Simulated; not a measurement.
# Simulated STM of Ir(100)-(3x1)-Au surface alloy, part 2 of 2

Wanted: filled- and empty-state images of Ir(100)-(3x1)-Au surface alloy.

Plane-wave DFT, LDA, built-in PAW (the session's first sound run).

So far, work function, upper face (eV): step 2 (relaxation) 5.77.

## 3. Band densities for the images (continued)

Band density in the ca plane at fractional y = 0.000, with atoms of Ir and Au within 0.2 Å of it.

Ten steps, logarithmic in the rise over the least value, from '0' (0.00 Å⁻³) to '9' (0.57 Å⁻³), each cell a mean:
```
01122322367788631136999986421000000000000000
01233433245776422224678875321000000000000000
01234443223553222322356654210000000000000000
01234443222432113332234443210000000000000000
01234443324664222332234443210000000000000000
01223333346886532221256654321000000000000000
01122222468888741111467765321000000000000000
01122222478888741111467765321000000000000000
01223333356886532221256664321000000000000000
01234443334664322332234443210000000000000000
01234443223442113332234443210000000000000000
01234443223443213322345554210000000000000000
01233433235776422223578765321000000000000000
01123322357788631136889986421000000000000000
01122222368888741037999997421000000000000000
01123332367777532136898886421000000000000000
01233443345665322224687665321000000000000000
01234443223443123322344444311000000000000000
01234443223442113321344444311000000000000000
01234443335665322223677665321000000000000000
01223332357777532126898886421000000000000000
01122222368888741037999997421000000000000000
```
Columns run along c (16.0 Å, from fractional 0.27 to 0.96 of the cell), rows up along a (8.1 Å). Atoms in or near the plane, at fractional coordinates: Ir at (0.45, 0.00), Ir at (0.45, 0.33), Ir at (0.45, 0.67), Ir at (0.61, 0.01), Ir at (0.61, 0.33), Au at (0.62, 0.67).

By hand: a state at energy E under a flat barrier decays with κ = 0.512 √(barrier in eV) Å⁻¹. For the window at +0.1 V the mean barrier is 5.78 − (+0.05) = 5.73 eV, so κ = 1.23 Å⁻¹ for states at the zone centre; the fit gives 1.30 Å⁻¹. It is larger, as for states with momentum along the surface, which decay faster.

Over the biases and setpoints the corrugation runs from 0.074 to 0.39 Å.

## 4. The same run with other settings

A run with a changed input: it repeats the earlier run that gave the images with kpoints.mp_grid.grid from [8, 22, 1] to [2, 6, 1]; its output block differs too.

input.yaml reads:

```yaml
crystal:
  lattice:
    - [8.1458701193, 0.0, 0.0]
    - [0.0, 2.7152900398, 0.0]
    - [0.0, 0.0, 23.06]
  atoms:
    - { symbol: Ir, position: [0.1666666667, 0.5, 0.3686036427] }
    - { symbol: Ir, position: [0.5000000017, 0.5, 0.3686036427] }
    - { symbol: Ir, position: [0.8333333317, 0.5, 0.3686036427] }
    - { symbol: Ir, position: [1.7e-09, 0.0, 0.4518647008] }
    - { symbol: Ir, position: [0.3333333317, 0.0, 0.4518647008] }
    - { symbol: Ir, position: [0.6666666667, 0.0, 0.4518647008] }
    - { symbol: Ir, position: [0.1666666667, 0.5, 0.5329209982] }
    - { symbol: Ir, position: [0.4986930654, 0.5, 0.5331712048] }
    - { symbol: Ir, position: [0.8346402679, 0.5, 0.5331712048] }
    - { symbol: Ir, position: [0.0050244113, 0.0, 0.6112275852] }
    - { symbol: Ir, position: [0.3283089221, 0.0, 0.6112275852] }
    - { symbol: Au, position: [0.6666666667, 0.0, 0.6229493781] }
kpoints:
  mp_grid: { grid: [2, 6, 1] }
hamiltonian:
  xc: lda
scf:
  occupations: { method: fermi_dirac, width: 0.05 }
  convergence: { dr2_threshold: 1.0e-09 }
  n_extra_bands: 25
efield:
  axis: 3
  dipole_correction: true
  ramp_position: 0.97
  ramp_width: 0.06
output:
  band_densities: [{ e_range: [-0.5, 0] }, { e_range: [0, 0.5] }]
  write_potential: true
  write_density: true
  volumetric_format: npy
```

Started as:

```bash
$ dft run input.yaml --threads 4 --pin off --max-ram 6144MiB --backend cpu --events-out ev --progress --plain --runs-dir out
```

It took 15 s on 4 threads of AMD EPYC 7B13 (Zen 3), shared host; peak memory 1.7 GiB; 55 s of CPU time.

```tsv
quantity	this run	earlier run	difference
work function, upper face (eV)	5.861	5.783	0.079
work function, lower face (eV)	5.954	5.878	0.076
dipole along the normal (e·Å)	0.01130	0.01165	-3.5e-4
decay constant at -0.5 V (Å⁻¹)	1.307	1.326	-0.019
corrugation at -0.5 V, setpoint from 2.5 Å (Å)	0.2156	0.2331	-0.017
decay constant at +0.5 V (Å⁻¹)	1.254	1.291	-0.037
corrugation at +0.5 V, setpoint from 2.5 Å (Å)	0.7262	0.3672	0.36
```

What moves beyond 0.01 in its unit (for the dipole 0.5 % and 5e-5 e·Å, for corrugations under 0.1 Å a tenth of their size): corrugation at +0.5 V, setpoint from 2.5 Å (+0.359 Å), work function, upper face (+0.0787 eV), work function, lower face (+0.0758 eV), dipole along the normal (-0.000354 e·Å) and decay constant at +0.5 V (-0.0367 Å⁻¹), among others.

The change shows in the results, which are not taken further.

## 5. The same run with other settings

Another changed input: it repeats the earlier run that gave the images with kpoints.mp_grid.grid from [8, 22, 1] to [4, 11, 1]; its output block differs too.

Changes to input.yaml since step 4:

```diff
@@ -19,3 +19,3 @@
 kpoints:
-  mp_grid: { grid: [2, 6, 1] }
+  mp_grid: { grid: [4, 11, 1] }
 hamiltonian:
```

Wall time 34 s (4 threads); peak memory 2.3 GiB.

```tsv
quantity	this run	earlier run	difference
work function, upper face (eV)	5.779	5.783	-0.0038
work function, lower face (eV)	5.867	5.878	-0.011
dipole along the normal (e·Å)	0.01072	0.01165	-9.2e-4
decay constant at -0.5 V (Å⁻¹)	1.332	1.326	0.0061
corrugation at -0.5 V, setpoint from 2.5 Å (Å)	0.2592	0.2331	0.026
decay constant at +0.5 V (Å⁻¹)	1.289	1.291	-0.0014
corrugation at +0.5 V, setpoint from 2.5 Å (Å)	0.3935	0.3672	0.026
```

What moves beyond 0.01 in its unit (for the dipole 0.5 % and 5e-5 e·Å, for corrugations under 0.1 Å a tenth of their size): dipole along the normal (-0.000925 e·Å), corrugation at +0.5 V, setpoint from 2.5 Å (+0.0263 Å), corrugation at -0.5 V, setpoint from 2.5 Å (+0.0262 Å) and work function, lower face (-0.0114 eV).

The change shows in the results, which are not taken further.

## 6. Results

```yaml
work_function: 5.78 eV
filled_states_sample_bias_minus_0p1_v_setpoint_the_mean_density_at_2p5_a: corrugation 0.28 Å, highest over Ir
filled_states_sample_bias_minus_0p1_v_setpoint_the_mean_density_at_4_a: corrugation 0.074 Å, highest over Ir
filled_states_sample_bias_minus_0p5_v_setpoint_the_mean_density_at_2p5_a: corrugation 0.23 Å, highest over Au
filled_states_sample_bias_minus_0p5_v_setpoint_the_mean_density_at_4_a: corrugation 0.078 Å, highest over Au
filled_states_sample_bias_minus_1_v_setpoint_the_mean_density_at_2p5_a: corrugation 0.26 Å, highest over Ir
filled_states_sample_bias_minus_1_v_setpoint_the_mean_density_at_4_a: corrugation 0.075 Å, highest over Ir
empty_states_sample_bias_plus_0p1_v_setpoint_the_mean_density_at_2p5_a: corrugation 0.39 Å, highest over Au
empty_states_sample_bias_plus_0p1_v_setpoint_the_mean_density_at_4_a: corrugation 0.23 Å, highest over Au
empty_states_sample_bias_plus_0p5_v_setpoint_the_mean_density_at_2p5_a: corrugation 0.37 Å, highest over Ir
empty_states_sample_bias_plus_0p5_v_setpoint_the_mean_density_at_4_a: corrugation 0.13 Å, highest over Au
empty_states_sample_bias_plus_1_v_setpoint_the_mean_density_at_2p5_a: corrugation 0.37 Å, highest over Au
empty_states_sample_bias_plus_1_v_setpoint_the_mean_density_at_4_a: corrugation 0.17 Å, highest over Au
```

What this shows: The bright spots lie over Ir or, by bias and height, over Au in the filled states and over Au or, by bias and height, over Ir in the empty states, with corrugations from 0.074 to 0.39 Å. Between 3 and 5 Å the density falls as exp(−2κz) with κ from 1.23 to 1.35 Å⁻¹, so the current drops by a factor of 12 to 15 per ångström. Windows of 0.1 eV or less hold few states of the mesh, so their images are sensitive to sampling. The Tersoff-Hamann model takes an s-wave tip and leaves out forces between tip and sample. Images nearer than 3 Å are at the edge of what it can describe. The in-plane cell was held at the value typed in, not relaxed. Spin-orbit coupling is left out, which matters for the bands of elements this heavy.

[Logs are printed without paths, hosts, clocks, repeated set-up lines and the standing remarks that a program may print on its own settings, such as how far it seeks lower states.]

[Hosts, paths, dates, database ids (printed as entryN), source tags and the programs' standing remarks are cut or masked in the printed files.]
